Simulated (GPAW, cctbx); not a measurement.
# How far are the atoms of YGeRh4 from free atoms?

Question: by how much does bonding change the X-ray structure factors of YGeRh4, how firmly does DFT give the change, and what does a routine refinement make of it?

The cell comes from substitution in a known structure type and wasn't matched to any measured phase. All numbers below are calculated.

### 1. Find the equilibrium geometry

The density hangs on the geometry, so cell and atoms are relaxed first, with the symmetry held. The cutoff is set higher than for the density because stress converges slowly with plane waves.

Settings: GPAW 26.7.0, PBE, 570 eV, 5×4×4 k-points (along the axes of the calculation cell), Fermi–Dirac width 0.1 eV, BFGS to 0.03 eV/Å.

```text
cell
1.0
     0.000000000    0.000000000    4.052000000
     2.686000000   -4.296500000    0.000000000
     2.686000000    4.296500000    0.000000000
Rh Y Ge
4 1 1
Direct
0.500000000 0.000000000 0.500000000
0.500000000 0.500000000 0.000000000
0.000000000 0.663000000 0.337000000
0.000000000 0.337000000 0.663000000
0.000000000 0.000000000 0.000000000
0.500000000 0.500000000 0.500000000
```

```console
$ OMP_NUM_THREADS=1 mpirun -n 4 gpaw python run.py > gpaw.log
```

```text
BFGS:    0      -40.945688        3.236480
BFGS:    1      -41.141860        2.751798
BFGS:    2      -41.546488        1.349297
BFGS:    3      -41.656091        0.406933
...
BFGS:   11      -41.717613        0.041220
BFGS:   12      -41.717789        0.035304
BFGS:   13      -41.718055        0.021923
cell  4.3864 5.0744 5.0744  115.20 90.00 90.00
volume 102.201 A^3, largest force 0.018 eV/A, largest stress 0.21 GPa
```

After 13 steps the volume has changed by +9.3 % and the energy by -0.772 eV; the largest stress left is 0.21 GPa. It took 3.5 min on 4 cores of AMD EPYC 7B13 (Zen 3) (shared host), peak memory 1.2 GiB.

Relaxed structure: Cmmm (no. 65), a = 5.4381 Å, b = 8.5689 Å, c = 4.3864 Å, α = 90.00°, β = 90.00°, γ = 90.00°.

```csv
atom,mult.,x,y,z
Rh1,4,3/4,3/4,1/2
Rh2,4,1/2,0.8366,0
Y1,2,0,0,0
Ge1,2,1/2,0,1/2
```

### 2. Density and charge transfer

X-rays see the whole electron density, so the PAW density is rebuilt with its core regions. Subtracting spherical free atoms from the same code cancels the cores and leaves the deformation density Δρ, the part due to bonding.

Settings: PBE, 450 eV, 5×5×5 k-points, Fermi–Dirac width 0.1 eV; primitive cell of 6 atoms.

```console
$ OMP_NUM_THREADS=1 mpirun -n 4 gpaw python run.py > gpaw.log
```

```text
|iter:   1|       0s |  -43.520790 | +0.20 |       |
|iter:   2|       1s |  -43.003046 | -1.66 | -1.14 |
|iter:   3|       2s |  -42.018485 | -1.27 | -1.21 |
...
|iter:  12|      12s |  -41.585607c| -6.69 | -4.78c|
|iter:  13|      13s |  -41.585608c| -7.34 | -5.43c|
|iter:  14|      13s |  -41.585608c| -7.57c| -5.92c|
```

```text
grid (48, 50, 50)  electrons 251.000  moved by bonding 1.416 e
deformation density beyond 0.5 A of the nuclei: max 0.132, min -0.286 e/A^3
atom        x       y       z   Voronoi charge  moment
Rh1    0.5000  0.0000  0.5000     -0.055       0.00
Rh2    0.5000  0.5000  0.0000     -0.055       0.00
Rh3    0.0000  0.6634  0.3366     -0.081       0.00
Rh4    0.0000  0.3366  0.6634     -0.081       0.00
Y 5    0.0000  0.0000  0.0000      0.281       0.00
Ge6    0.5000  0.5000  0.5000     -0.010       0.00
mean inner potential of superposed free atoms 26.154 V
total magnetic moment 0.000 muB
```

Deformation density in a plane through the shortest contact of the Rh atom at the origin, in 0.01 e/Å³ (clipped at ±99); x from -1.6 to 4.1 Å, y from 2.4 down to -2.4 Å:

```text
  2   2   1   2   2   0  -2   .   .  -7   1   3   3   2   2   1
  2   2   2   2   2   0  -5   .   .  -6  -1   3   3   2   2   2
  2   2   2   3   3   3  -2 -10  -8  -3   1   3   2   2   2   2
  2   3   3   3   3   4   5   2   1   3   3   2   1   2   2   3
  2   3   1  -2  -3  -6   0   4   5   2  -2  -5  -3   1   3   2
  1   4  -2 -15   . -26  -6   3   4  -3  -6   .  -7  -1   4   0
  1   5   0   9   .   .   0   3   4  -5   .   .   .  -2   5   1
  2   5  -2 -19   . -14  -6   3   3  -4  -6   .  -7   0   5   0
  4   5   2  -5  -5  -2   0   3   3   0  -4  -4  -1   4   5   3
  2   1   4   4   3   3   3   3   2   2   1   2   4   3   1   3
 -6 -11  -4   2   3   3   3   2   2   2   2   3   0  -4 -10  -7
  .   . -10  -1   2   2   2   2   2   2   3   2  -2  -3   . -14
  .   .  -2  -1   2   2   1   2   2   2   3   2  -1   .   .   .
```

Atoms in or within 0.15 Å of the plane: Rh (0.0, 0.0), Rh (1.4, 2.3), Rh (3.7, -2.3), Rh (-1.4, -2.3), Ge (2.5, 0.0) Å. Dots mark points within about 0.45 Å of a nucleus; large values next to them are atomic features.

Rh gains most (-0.07 e) and Y loses most (+0.28 e), in averages over each element's sites, as electronegativity suggests. Such charges fall far short of formal ones, since overlapping free atoms already put density on their neighbours. Along the shortest contact from the Rh atom at the map's origin, Rh–Ge at 2.54 Å, Δρ is +0.05 e/Å³ at the midpoint; the highest value on the line, +0.06, lies at the edge of the range, 0.5 Å from Rh, and is an atomic rather than a bond feature: a modest build-up. At the midpoints of other shortest contacts it is +0.05 (Rh–Rh, 2.69 Å) and +0.03 (Rh–Y, 2.88 Å) e/Å³. Point values carry grid noise of about 0.01 e/Å³. The run needed 14 iterations, 24 s.

### 3. From the density to structure factors

The Fourier components of Δρ, added to those of the free atoms, give the static X-ray structure factors; the Mott–Bethe relation turns them into the Fourier components V of the potential that fast electrons feel.

```text
static structure factors of the conventional cell: F in electrons, V (Mott-Bethe) in volts
   h  k  l      d  |F| table  |F| free   |F| DFT   change   |V| free  |V| DFT  change %
   1  1  0  4.5915    74.173    74.061    74.288    0.227     2.407    2.299     -4.5
   0  0  1  4.3864    11.331    11.410    11.672    0.262     1.118    1.005    -10.1
   0  2  0  4.2844   112.983   112.745   113.213    0.468     3.640    3.447     -5.3
   1  1  1  3.1717    39.591    39.784    39.809    0.025     2.045    2.039     -0.3
   0  2  1  3.0650    92.573    92.431    92.319   -0.113     3.788    3.812      0.6
   2  0  0  2.7191   115.020   115.033   114.804   -0.228     4.471    4.509      0.8
   1  3  0  2.5287   154.799   154.528   153.683   -0.846     5.612    5.733      2.2
   2  0  1  2.3111   291.073   290.639   289.555   -1.084     9.984   10.114      1.3
   2  2  0  2.2958   184.698   184.503   183.971   -0.531     6.372    6.434      1.0
   0  0  2  2.1932   383.856   383.367   382.484   -0.883    12.796   12.891      0.7
   1  3  1  2.1907   245.571   245.275   244.429   -0.846     8.221    8.312      1.1
   0  4  0  2.1422   166.117   165.926   164.944   -0.981     5.527    5.628      1.8
   2  2  1  2.0340   186.710   186.415   185.543   -0.872     5.861    5.942      1.4
   1  1  2  1.9790    59.199    59.041    58.640   -0.401     1.766    1.801      2.0
```

The largest X-ray change is -1.08 e on 201, 0.4 % of |F|. For electrons V goes as (Z − F)/g², so a change of F counts against Z − F, which is small at low angle and wherever the atoms' terms cancel: |V| of 001 moves by -10.1 % (1.12 to 1.00 V) against +2.3 % in |F|. The last three rows still change by up to 0.98 e; the table stops while the angles are still low. The tabulated Hartree–Fock atoms differ from the free DFT atoms by up to 0.49 e, so the choice of reference atom matters too.

### 4. The functional ladder

The same geometry is run with other functionals, to see whether the bonding signal is larger than the spread between approximations. Free atoms are LDA for LDA and PBE otherwise; meta-GGAs and hybrids keep PBE cores. Any other changed setting is in the row's label.

| run | ΔF 201 (e) | ΔF 040 (e) | ΔF 002 (e) | q(Rh) (e) | moved (e) | time |
| --- | --- | --- | --- | --- | --- | --- |
| PBE | -1.084 | -0.981 | -0.883 | -0.068 | 1.416 | 24 s |
| LDA | -1.088 | -0.968 | -0.879 | -0.070 | 1.392 | 24 s |
| r2SCAN | -0.952 | -0.992 | -0.763 | -0.084 | 1.427 | 61 s |

At the base's settings ΔF(201) spans -1.088 to -0.952 e, a spread of 13 % of the PBE value; over the three listed reflections the spread is at most 14 %, so sign and size hold across the functionals. Times are from shared hosts.

### 5. What a spherical-atom refinement makes of it

Routine crystallography fits spherical atoms. To see the bias, intensities are simulated from tabulated atoms plus the DFT change ΔF, so that bonding alone can misfit (3434 reflections of the full sphere, merged to the counts below, to 0.5 Å, 1 % proportional noise plus counting noise, assumed isotropic U as listed, Δρ smeared by the mean U) and refined with cctbx over different ranges.

```
                    range  data      R1  GooF  U Rh1 (true 0.0035)  U Rh2 (true 0.0035)  U Y1 (true 0.0037)  U Ge1 (true 0.004)  largest shift (Å)  Δρ max, min (e/Å³)
                 all data   520  0.0046  0.94               0.0035               0.0035              0.0037              0.0040             0.0000         0.49, -0.44
 low resolution, d > 0.84   121  0.0039  1.02               0.0033               0.0034              0.0036              0.0038             0.0001         0.27, -0.20
     high order, d < 0.75   354  0.0053  0.91               0.0036               0.0036              0.0037              0.0040             0.0000         0.34, -0.33
occupancies free, d > 0.7   204  0.0038  0.95               0.0034               0.0034              0.0036              0.0038             0.0002         0.31, -0.24
```

With all data GooF is 0.94, so at this noise the bonding hardly shows; the top residual peak lies 0.62 Å from Y and 2.27 Å from Rh. No U is off by more than 3 s.u. at low resolution. With Rh1 held at 1 and the scale free, the other occupancies refine to Rh2 0.999(0.001), Y1 1.002(0.002) and Ge1 0.998(0.002), within three s.u. of full.

### 6. Answer

Bonding moves 1.42 e in the primitive cell of YGeRh4 and changes the structure factors of the conventional cell in the table above by at most 1.08 e (201, 0.4 %), and among reflections above 2 % of the strongest by up to 2.3 % (001). The shortest bond, Rh–Ge, has Δρ = +0.05 e/Å³ at its midpoint. At the base's settings ΔF(201) spans -1.088 to -0.952 e, a spread of 13 % of the PBE value; over the three listed reflections the spread is at most 14 %, so sign and size hold across the functionals. With all data GooF is 0.94, so at this noise the bonding hardly shows. Limits: static density, frozen cores, no spin–orbit coupling.

[Outputs are excerpts: Python notices, other lines and further rows are left out; steps that failed or that the build refused (PBEsol, TPSS) are not shown.]

[Logs are printed without paths, hosts, clocks, repeated set-up lines and the standing remarks that a program may print on its own settings, such as how far it seeks lower states.]
